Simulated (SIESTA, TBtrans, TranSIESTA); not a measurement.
# Transport through 4 layers of NaF(001) between Nb(100) leads (relaxed at zero bias, lead layers held), part 2 of 3

A study of how the conductance of 4 layers of NaF(001) between Nb(100) leads (relaxed at zero bias, lead layers held) changes with the level of theory. The current runs along the third cell vector; the first and last atoms are layers of the leads.

SIESTA 5.4.2, TranSIESTA 5.4.2 and TBtrans 5.4.2; PBE, numerical atomic orbitals (DZP), PseudoDojo norm-conserving files converted to PSML; other levels are named step by step (the session's first sound run).

So far. Step 2 (Relaxation with the leads held): The path lists 16 of the run's 17 geometries; the energy of the last one is missing from the table. From the first geometry to the last the energy changes by -0.262 eV. Step 3 (The electrode): SIESTA lists orbital radii in bohr. The longest on the lead's atoms, 7.97 bohr, is 4.22 Å, so two such orbitals overlap up to 8.43 Å; the nearest atoms of layers two apart are 8.63 Å apart.

### 4. The junction at zero bias

This step: PBE, numerical atomic orbitals (DZP), PseudoDojo norm-conserving files converted to PSML; open system by non-equilibrium Green functions (TranSIESTA 5.4.2).

System of this step: 4 layers of NaF(001) between Nb(100) leads as built, then relaxed. The cell holds 20 atoms: 12 Nb, 4 F and 4 Na. Cell: a = 3.320 Å, b = 3.320 Å, c = 30.160 Å, α = 90.0°, β = 90.0°, γ = 90.0°. Regions: left electrode layer, 4 atoms (4 Nb); scattering region, 12 atoms (4 Nb, 4 F and 4 Na); right electrode layer, 4 atoms (4 Nb). The structure's axis is c.

Now the junction itself. A periodic cycle gives a start, then the density is found from Green functions with open boundaries, summed on a complex contour that starts below the deepest valence shell.

Input file DEV.fdf:

```
SystemLabel DEV
NumberOfAtoms 20
NumberOfSpecies 3
%block ChemicalSpeciesLabel
  1 41 Nb
  2 9 F
  3 11 Na
%endblock ChemicalSpeciesLabel
LatticeConstant 1.0 Ang
%block LatticeVectors
  3.320000 0.000000 0.000000
  0.000000 3.320000 0.000000
  0.000000 0.000000 30.160000
%endblock LatticeVectors
AtomicCoordinatesFormat Ang
%block AtomicCoordinatesAndAtomicSpecies
  0.000000 0.000000 0.830000 1
  1.660000 1.660000 2.490000 1
  0.000000 0.000000 4.150000 1
  1.660000 1.660000 5.810000 1
  -0.000000 0.000000 7.500462 1
  1.660000 1.660000 8.975787 1
  1.660000 1.660000 11.490623 2
  0.000000 0.000000 11.488082 3
  0.000000 -0.000000 13.895043 2
  1.660000 1.660000 13.918402 3
  1.660000 1.660000 16.264228 2
  0.000000 -0.000000 16.241447 3
  0.000000 -0.000000 18.668007 2
  1.660000 1.660000 18.671382 3
  0.000000 0.000000 21.184132 1
  1.660000 1.660000 22.659496 1
  0.000000 0.000000 24.350000 1
  1.660000 1.660000 26.010000 1
  0.000000 0.000000 27.670000 1
  1.660000 1.660000 29.330000 1
%endblock AtomicCoordinatesAndAtomicSpecies
XC.Functional GGA
XC.Authors PBE
PAO.BasisSize DZP
PAO.EnergyShift 0.01 Ry
PAO.SplitNorm 0.15
Mesh.Cutoff 300 Ry
ElectronicTemperature 300 K
Spin non-polarized
MaxSCFIterations 200
SCF.MustConverge true
SCF.DM.Tolerance 0.002
SCF.H.Tolerance 0.03 eV
TS.SCF.DM.Tolerance 0.0001
TS.SCF.H.Tolerance 2.205e-04 Ry
SCF.Mixer.Method Pulay
SCF.Mixer.Weight 0.05
SCF.Mixer.History 10
WriteMullikenPop 1
%block kgrid.MonkhorstPack
  8 0 0 0.0
  0 8 0 0.0
  0 0 2 0.0
%endblock kgrid.MonkhorstPack
%block TS.Elecs
  Left
  Right
%endblock TS.Elecs
%block TS.Elec.Left
  HS ELEC.TSHS
  DM-init bulk
  chemical-potential Left
  semi-inf-direction -A3
  electrode-position 1
  bulk true
  Eta 0.0001 eV
  Out-of-core true
  tbt.Out-of-core false
%endblock TS.Elec.Left
%block TS.Elec.Right
  HS ELEC.TSHS
  DM-init bulk
  chemical-potential Right
  semi-inf-direction +A3
  electrode-position end -1
  bulk true
  Eta 0.0001 eV
  Out-of-core true
  tbt.Out-of-core false
%endblock TS.Elec.Right
%block TS.ChemPots
  Left
  Right
%endblock TS.ChemPots
%block TS.ChemPot.Left
  mu V/2
  contour.eq
    begin
      C-Left
      T-Left
    end
%endblock TS.ChemPot.Left
%block TS.Contour.C-Left
  part circle
  from -80.0 eV + V/2 to -10 kT + V/2
  points 40
  method g-legendre
%endblock TS.Contour.C-Left
%block TS.Contour.T-Left
  part tail
  from prev to inf
  points 10
  method g-fermi
%endblock TS.Contour.T-Left
%block TS.ChemPot.Right
  mu -V/2
  contour.eq
    begin
      C-Right
      T-Right
    end
%endblock TS.ChemPot.Right
%block TS.Contour.C-Right
  part circle
  from -80.0 eV - V/2 to -10 kT - V/2
  points 40
  method g-legendre
%endblock TS.Contour.C-Right
%block TS.Contour.T-Right
  part tail
  from prev to inf
  points 10
  method g-fermi
%endblock TS.Contour.T-Right
TS.Elecs.Neglect.Principal true
TS.Contours.Eq.Pole 2.5 eV
%block TS.Contours.nEq
  neq
%endblock TS.Contours.nEq
%block TS.Contour.nEq.neq
  part line
  from -|V|/2 - 5 kT to |V|/2 + 5 kT
  delta 0.02 eV
  method mid-rule
%endblock TS.Contour.nEq.neq
Diag.ParallelOverK true
SaveElectrostaticPotential true
DM.UseSaveDM true
SolutionMethod transiesta
TS.Voltage 0 eV
TS.SCF.dQ.Converge false
TS.Contours.nEq.Eta 0.005 eV
```

Command:

```bash
> OMP_NUM_THREADS=1 mpirun -n 4 siesta DEV.fdf > dzp.scf0.out
```

Log:

```text
[set-up: chosen lines alone; mixer, timer, moment and ruler lines and repeats of a warning are left out throughout]
                           *  WELCOME TO SIESTA  *
reinit: Reading from file DEV.fdf
reinit: System Label: DEV
Semicore shell(s) with  8 electrons included in the valence for Nb
Semicore shell(s) with  8 electrons included in the valence for Na
# WARNING: This information might be incomplete!
siesta: System type = bulk
initatomlists: Number of atoms, orbitals, and projectors:     20   316   300
redata: Spin configuration                          = none
redata: Mesh Cutoff                                 =   300.0000 Ry
redata: Max. number of SCF Iter                     =      200
Total number of electrons:   220.000000
siesta: k-grid: Number of k-points = 77
Electrode: Left has very few k-points in the semi-infinite direction, at least 20 is recommended.
ts: Voltage                                         =    0.0000 Volts
ts: Electronic temperature                          =  300.000000 K
ts: Solution method                                 =    BTD
ts:           >> Electrodes <<
ts: >> Left
ts:   Semi-infinite direction for electrode         = negative wrt. E3
ts:   Chemical shift                                =    0.000000 eV
ts:   Electronic temperature                        =  300.000000 K
ts:   Bulk H, S in electrode region                 =    T
ts: >> Right
ts:   Semi-infinite direction for electrode         = positive wrt. E3
ts:   Chemical shift                                =    0.000000 eV
ts:   Electronic temperature                        =  300.000000 K
ts:   Bulk H, S in electrode region                 =    T
ts:            >> Residual contour <<
ts:    Number of poles                              =   16
ts:          >> Equilibrium contour <<
 Left principal cell is perfect!
 Right principal cell is perfect!
Attempting to read DM, EDM from TSDE file... Failed...
Attempting to read DM from file... Failed...
transiesta: Initialization run using siesta
InitMesh: MESH = 36 x 36 x 320 = 414720
InitMesh: Mesh cutoff (required, used) =   300.000   311.128 Ry
[...]
iscf     Eharris(eV)        E_KS(eV)     FreeEng(eV)     dDmax    Ef(eV) dHmax(eV)
   scf:    1   -27864.287743   -27959.978566   -27960.000982  0.521770 -3.018071 55.427818
   scf:    2   -25835.685550   -27333.816017   -27333.849566  0.701668 -4.057105326.271199
   scf:    3   -27992.416313   -27982.245154   -27982.269460  0.618183 -3.208243 10.139678
   scf:    4   -27987.303667   -27984.983066   -27985.006534  0.065735 -3.324779 12.346865
   scf:    5   -27981.500600   -27986.011442   -27986.032696  0.186668 -3.547456 19.339686
[... further lines left out ...]
ts-scf:  198    99796.114859    -2965.915770    -2965.915770281.421030 -4.368869**********
ts-q:   121.200    50.250    -2.630    50.250     2.213  0.303E+01
ts-scf:  199    -5343.378717   -27788.280577   -27788.280577276.088854 -4.368869518.526757
ts-q:   137.420    50.250   -43.057    50.250     1.475 -0.219E+02
ts-scf:  200     5967.800850   -14722.809539   -14722.809539 82.896953 -4.368869**********
SCF_NOT_CONV: SCF did not converge in maximum number of steps (required).
[...]
Stopping Program from Node:    0
```

Elapsed: 22 min, on 4 MPI ranks of Arm Neoverse V2, shared host; peak memory 1.1 GiB.

The run stopped without converging, so none of its numbers is a property of the system.

The cycle did not converge within its cap.

### 5. The junction at zero bias, case periodic cell

This step: PBE, numerical atomic orbitals (DZP), PseudoDojo norm-conserving files converted to PSML; periodic run of the junction (SIESTA 5.4.2).

Changed here: periodic cell. A periodic run needs no contour and no self-energies in its cycle; at zero bias it agrees with the open one where the leads screen well.

Edit DEV.fdf of step 4 so:

```diff
@@ -47,6 +47,4 @@
 SCF.MustConverge true
-SCF.DM.Tolerance 0.002
-SCF.H.Tolerance 0.03 eV
-TS.SCF.DM.Tolerance 0.0001
-TS.SCF.H.Tolerance 2.205e-04 Ry
+SCF.DM.Tolerance 0.0001
+SCF.H.Tolerance 0.001 eV
 SCF.Mixer.Method Pulay
@@ -144,5 +142,3 @@
 DM.UseSaveDM true
-SolutionMethod transiesta
-TS.Voltage 0 eV
-TS.SCF.dQ.Converge false
-TS.Contours.nEq.Eta 0.005 eV
+SolutionMethod diagon
+TS.HS.Save true
```

Command:

```bash
> OMP_NUM_THREADS=1 mpirun -n 4 siesta DEV.fdf > periodic.scf0.out
```

Log:

```text
[...]
initatomlists: Number of atoms, orbitals, and projectors:     20   316   300
siesta: k-grid: Number of k-points = 77
Attempting to read DM from file... Failed...
InitMesh: MESH = 36 x 36 x 320 = 414720
[...]
iscf     Eharris(eV)        E_KS(eV)     FreeEng(eV)     dDmax    Ef(eV) dHmax(eV)
[...]
scf:   24   -27994.432382   -27994.432383   -27994.473476  0.000296 -3.856626  0.003587
   scf:   25   -27994.432384   -27994.432384   -27994.473476  0.000073 -3.856587  0.003395
   scf:   26   -27994.432390   -27994.432387   -27994.473477  0.000078 -3.856459  0.001177
   scf:   27   -27994.432386   -27994.432386   -27994.473477  0.000007 -3.856461  0.000712
[...]
SCF Convergence by DM+H criterion
max |DM_out - DM_in|         :     0.0000068649
max |H_out - H_in|      (eV) :     0.0007122685
SCF cycle converged after 27 iterations
siesta:         Total =  -27994.432386
siesta:         Fermi =      -3.856461
Job completed
```

It took 1.8 min on 4 MPI ranks; peak memory 1.1 GiB.

Counted from each run's Fermi level, the end layer's on-site energies lie 0.022 eV from those of the bulk electrode, a small step on average.

### 6. Transmission at zero bias

This step: PBE, numerical atomic orbitals (DZP), PseudoDojo norm-conserving files converted to PSML; Hamiltonian of the periodic cell between leads' self-energies (TBtrans 5.4.2).

With the Hamiltonian fixed, the transmission follows on an energy grid along the real axis; no further self-consistency is needed.

Input file TBT.fdf:

```
TS.Voltage 0 eV
TBT.HS DEV.TSHS
%block TBT.k
  16 0 0 0.0
  0 16 0 0.0
  0 0 1 0.0
%endblock TBT.k
%block TBT.Contour.line
  from -0.62 eV to 0.62 eV
  delta 0.04 eV
  method mid-rule
%endblock TBT.Contour.line
TBT.T.Bulk true
TBT.DOS.Gf true
TBT.T.Eig 0
TBT.Elecs.Eta 0.0001 eV
%include DEV.fdf
```

Command:

```bash
> OMP_NUM_THREADS=1 mpirun -n 4 tbtrans TBT.fdf > periodic.tbt0.out
```

Log:

```text
[set-up: chosen lines alone; mixer, timer, moment and ruler lines and repeats of a warning are left out throughout]
                           *  WELCOME TO TBtrans  *
reinit: Reading from file TBT.fdf
reinit: System Label: DEV
tbt: Number of transport k-points = 130
tbt: Electronic temperature (reference)             =  300.0000 K
tbt: No applied bias
tbt:           >> Electrodes <<
tbt: >> Left
tbt:   Chemical shift                               =    0.000000 eV
tbt:   Electronic temperature                       =  300.000000 K
tbt:   Electrode self-energy imaginary Eta          =  0.1000E-03 eV
tbt: >> Right
tbt:   Chemical shift                               =    0.000000 eV
tbt:   Electronic temperature                       =  300.000000 K
tbt:   Electrode self-energy imaginary Eta          =  0.1000E-03 eV
ts:              >> TBtrans contour <<
 Left principal cell is perfect!
 Right principal cell is perfect!
Region (12): [A]-device
  [ 5 -- 16 ]
  [ 1 -- 4 ]
  [ 17 -- 20 ]
  [ 12 -- 16 ]
Region (3): [TRI] device region
tbt: [memory] sum of electrode and sparse: 8.569 MB
tbt: Estimated file size of DEV.TBT.nc: 4.913 MB
[...]
Currents (ensure entire Fermi function window):
Left -> Right, V [V] / I [A]:  0.00000     V /  0.00000     A
Left -> Right, V [V] / P [W]:  0.00000     V /  0.00000     W
```

Run time: 55 s. Hardware: 4 MPI ranks; peak memory 0.19 GiB.

Numbers from this step:

```
transmission at the Fermi level : 7.87e-4
open channels of the lead       : 2.680
conductance                     : 8.17e-4 G₀
conductance per area            : 5.74e11 S/m²
thermopower                     : -68.31 μV/K
```

One spin. Transmission against energy, zero at the Fermi level:

energy (eV), transmission and a bar:
```
   -0.600     0.0003 
   -0.560     0.0003 
   -0.520     0.0001 
   -0.480     0.0001 
   -0.440     0.0013 #
   -0.400     0.0002 
   -0.360     0.0001 
   -0.320     0.0001 
   -0.280     0.0002 
   -0.240     0.0003 
   -0.200     0.0020 ##
   -0.160     0.0003 
   -0.120     0.0003 
   -0.080     0.0003 
   -0.040     0.0005 
    0.000     0.0008 #
    0.040     0.0011 #
    0.080     0.0013 #
    0.120     0.0015 #
    0.160     0.0042 ####
    0.200     0.0170 ################
    0.240     0.0155 ###############
    0.280     0.0116 ###########
    0.320     0.0160 ###############
    0.360     0.0152 ##############
    0.400     0.0051 #####
    0.440     0.0084 ########
    0.480     0.0244 #######################
    0.520     0.0243 #######################
    0.560     0.0276 ##########################
    0.600     0.0316 ##############################
```

At the mean Fermi level; k in fractions of b1, b2. Transmission by k, the first 40 of 130 rows:

| k1 | k2 | weight | t |
| --- | --- | --- | --- |
| -0.4375 | 0 | 0.007812 | 8.03e-6 |
| -0.375 | 0 | 0.007812 | 5.86e-5 |
| -0.3125 | 0 | 0.007812 | 8.09e-5 |
| -0.25 | 0 | 0.007812 | 5.69e-5 |
| -0.1875 | 0 | 0.007812 | 0.001824 |
| -0.125 | 0 | 0.007812 | 0.04022 |
| -0.0625 | 0 | 0.007812 | 3.17e-4 |
| 0 | 0 | 0.003906 | 6.18e-12 |
| 0.5 | 0 | 0.003906 | 3.65e-6 |
| -0.4375 | 0.0625 | 0.007812 | 2.05e-6 |
| -0.375 | 0.0625 | 0.007812 | 2.73e-4 |
| -0.3125 | 0.0625 | 0.007812 | 6.13e-5 |
| -0.25 | 0.0625 | 0.007812 | 1.30e-5 |
| -0.1875 | 0.0625 | 0.007812 | 2.25e-4 |
| -0.125 | 0.0625 | 0.007812 | 0.002772 |
| -0.0625 | 0.0625 | 0.007812 | 3.44e-5 |
| 0 | 0.0625 | 0.007812 | 3.17e-4 |
| 0.0625 | 0.0625 | 0.007812 | 3.44e-5 |
| 0.125 | 0.0625 | 0.007812 | 0.002772 |
| 0.1875 | 0.0625 | 0.007812 | 2.25e-4 |
| 0.25 | 0.0625 | 0.007812 | 1.30e-5 |
| 0.3125 | 0.0625 | 0.007812 | 6.13e-5 |
| 0.375 | 0.0625 | 0.007812 | 2.73e-4 |
| 0.4375 | 0.0625 | 0.007812 | 2.05e-6 |
| 0.5 | 0.0625 | 0.007812 | 1.83e-6 |
| -0.4375 | 0.125 | 0.007812 | 1.06e-6 |
| -0.375 | 0.125 | 0.007812 | 2.71e-4 |
| -0.3125 | 0.125 | 0.007812 | 1.97e-5 |
| -0.25 | 0.125 | 0.007812 | 2.72e-6 |
| -0.1875 | 0.125 | 0.007812 | 2.08e-6 |
| -0.125 | 0.125 | 0.007812 | 3.71e-4 |
| -0.0625 | 0.125 | 0.007812 | 0.002772 |
| 0 | 0.125 | 0.007812 | 0.04022 |
| 0.0625 | 0.125 | 0.007812 | 0.002772 |
| 0.125 | 0.125 | 0.007812 | 3.71e-4 |
| 0.1875 | 0.125 | 0.007812 | 2.08e-6 |
| 0.25 | 0.125 | 0.007812 | 2.72e-6 |
| 0.3125 | 0.125 | 0.007812 | 1.97e-5 |
| 0.375 | 0.125 | 0.007812 | 2.71e-4 |
| 0.4375 | 0.125 | 0.007812 | 1.06e-6 |

Mulliken DOS an atom, one spin over height of the atomic layer and energy from the Fermi level.

log10 of the mean of each cell in states/eV. Values, 12 rows by 8 columns:
```
 0.2 -0.1 -1.7 -2.0 -2.0 -1.7 -0.1  0.2
 0.2  0.0 -1.8 -2.2 -2.2 -1.8  0.0  0.2
 0.4  0.1 -1.5 -1.9 -1.9 -1.5  0.1  0.4
 0.5  0.3 -1.4 -1.8 -1.8 -1.4  0.3  0.5
 0.5  0.2 -1.6 -2.1 -2.1 -1.6  0.2  0.5
 0.4 -0.2 -1.9 -2.8 -2.8 -1.9 -0.2  0.4
 0.4 -0.2 -2.0 -3.0 -3.0 -2.0 -0.2  0.4
 0.5 -0.1 -1.9 -2.9 -2.9 -1.9 -0.1  0.5
 0.5 -0.1 -1.8 -3.1 -3.1 -1.8 -0.1  0.5
 0.5 -0.1 -1.8 -3.2 -3.2 -1.8 -0.1  0.5
 0.6 -0.1 -1.8 -3.1 -3.1 -1.8 -0.1  0.5
 0.8  0.1 -1.7 -3.3 -3.3 -1.7  0.1  0.7
```
Columns: height of the atomic layer (Å) from 7.50 to 22.7 (not evenly spaced); rows upwards: energy from the Fermi level (eV) from -0.6 to 0.6.

One spin. Open channels of the lead against energy, zero at the Fermi level:

| energy (eV) | open channels of the lead |
| --- | --- |
| -0.600 | 1.95 |
| -0.560 | 2.01 |
| -0.520 | 2.08 |
| -0.480 | 2.35 |
| -0.440 | 2.35 |
| -0.400 | 2.67 |
| -0.360 | 2.73 |
| -0.320 | 2.82 |
| -0.280 | 3.13 |
| -0.240 | 3.35 |
| -0.200 | 3.21 |
| -0.160 | 3.24 |
| -0.120 | 3.00 |
| -0.080 | 3.01 |
| -0.040 | 2.98 |
| 0.000 | 2.68 |
| 0.040 | 2.67 |
| 0.080 | 2.51 |
| 0.120 | 2.45 |
| 0.160 | 2.29 |
| 0.200 | 2.26 |
| 0.240 | 2.09 |
| 0.280 | 2.04 |
| 0.320 | 1.89 |
| 0.360 | 1.74 |
| 0.400 | 1.73 |
| 0.440 | 1.69 |
| 0.480 | 1.63 |
| 0.520 | 1.60 |
| 0.560 | 1.44 |
| 0.600 | 1.44 |

One spin; device region. The density of states, device by energy, zero at the Fermi level; read off at these points:

| energy (eV) | density of states, device (states/eV) |
| --- | --- |
| -0.600 | 17.7 |
| -0.560 | 12.1 |
| -0.520 | 7.97 |
| -0.480 | 9.54 |
| -0.440 | 8.57 |
| -0.400 | 9.21 |
| -0.360 | 8.18 |
| -0.320 | 7.48 |
| -0.280 | 7.50 |
| -0.240 | 7.73 |
| -0.200 | 7.76 |
| -0.160 | 7.37 |
| -0.120 | 7.19 |
| -0.080 | 6.88 |
| -0.040 | 6.65 |
| 0.000 | 6.57 |
| 0.040 | 6.67 |
| 0.080 | 6.70 |
| 0.120 | 7.09 |
| 0.160 | 8.05 |
| 0.200 | 12.6 |
| 0.240 | 11.5 |
| 0.280 | 10.5 |
| 0.320 | 9.70 |
| 0.360 | 7.52 |
| 0.400 | 5.70 |
| 0.440 | 5.45 |
| 0.480 | 4.82 |
| 0.520 | 5.58 |
| 0.560 | 4.51 |
| 0.600 | 5.05 |

The conductance is 8.2e-4 G0. The thermopower is negative, since T(E) rises through the Fermi level. The layers next to the electrodes carry up to 2.9 times the density of states of their neighbours, as a mean over the energy window, which a clean join to the bulk electrodes would not give, so these densities of states aren't the junction's own. In two junctions of this kind that were run again with their own Hamiltonian in the electrode layers, the excess vanished and the conductance moved by 4 and 5 % (one of them with a smaller broadening too); single k-points can move more. By hand: With G0 = 2e²/h = 77.48 µS, G = 8.2e-4 × 77.48 µS = 0.0633 µS, a resistance of 15.8 MΩ a cell. Mott's formula S = −(π²k²T/3e) d ln T/dE has the factor 7.33 µV/K × eV at 300 K; T(−0.05 eV) = 4.58e-4 and T(+0.05 eV) = 0.001147 give a slope of 9.17 per eV and S ≈ -67.2 µV/K, against -68.3 from the full integral. Per area that is a resistance of 1.74 Ω µm². The largest transmission lies at k = (-0.12, 0.00), 0.040.

### 7. Self-consistent junction, 0 V, case basis SZP, periodic cell

This step: PBE, numerical atomic orbitals (SZP), PseudoDojo norm-conserving files converted to PSML; periodic run of the junction (SIESTA 5.4.2).

Changed here: basis SZP, periodic cell. A smaller basis is cheaper as a rule and a larger one more complete; the conductance shows what that is worth. The electrode was run again at this level first.

Edit DEV.fdf of step 5 so:

```diff
@@ -39,3 +39,3 @@
 XC.Authors PBE
-PAO.BasisSize DZP
+PAO.BasisSize SZP
 PAO.EnergyShift 0.01 Ry
```

Command:

```bash
> OMP_NUM_THREADS=1 mpirun -n 4 siesta DEV.fdf > szp.scf0.out
```

Log:

```text
[...]
initatomlists: Number of atoms, orbitals, and projectors:     20   224   300
siesta: k-grid: Number of k-points = 77
Attempting to read DM from file... Failed...
InitMesh: MESH = 36 x 36 x 320 = 414720
[...]
iscf     Eharris(eV)        E_KS(eV)     FreeEng(eV)     dDmax    Ef(eV) dHmax(eV)
[...]
scf:   26   -27990.897665   -27990.897660   -27990.940110  0.000256 -3.769320  0.002536
   scf:   27   -27990.897670   -27990.897665   -27990.940110  0.000051 -3.769226  0.002342
   scf:   28   -27990.897667   -27990.897666   -27990.940110  0.000095 -3.769175  0.001277
   scf:   29   -27990.897671   -27990.897669   -27990.940110  0.000092 -3.769086  0.000642
[...]
SCF Convergence by DM+H criterion
max |DM_out - DM_in|         :     0.0000916018
max |H_out - H_in|      (eV) :     0.0006417918
SCF cycle converged after 29 iterations
siesta:         Total =  -27990.897669
siesta:         Fermi =      -3.769086
Job completed
```

It took 58 s on 4 MPI ranks; peak memory 1 GiB.

Counted from each run's Fermi level, the end layer's on-site energies lie 0.020 eV from those of the bulk electrode, a small step on average.

(Part 2 of 3 ends here.)

[Logs are printed without paths, hosts, clocks, repeated set-up lines and the standing remarks that a program may print on its own settings, such as how far it seeks lower states.]

[Hosts, paths, dates, database ids (printed as entryN), source tags and the programs' standing remarks are cut or masked in the printed files.]

[The hand estimate by Mott's formula is printed only where it lies within 25 % of the full integral.]
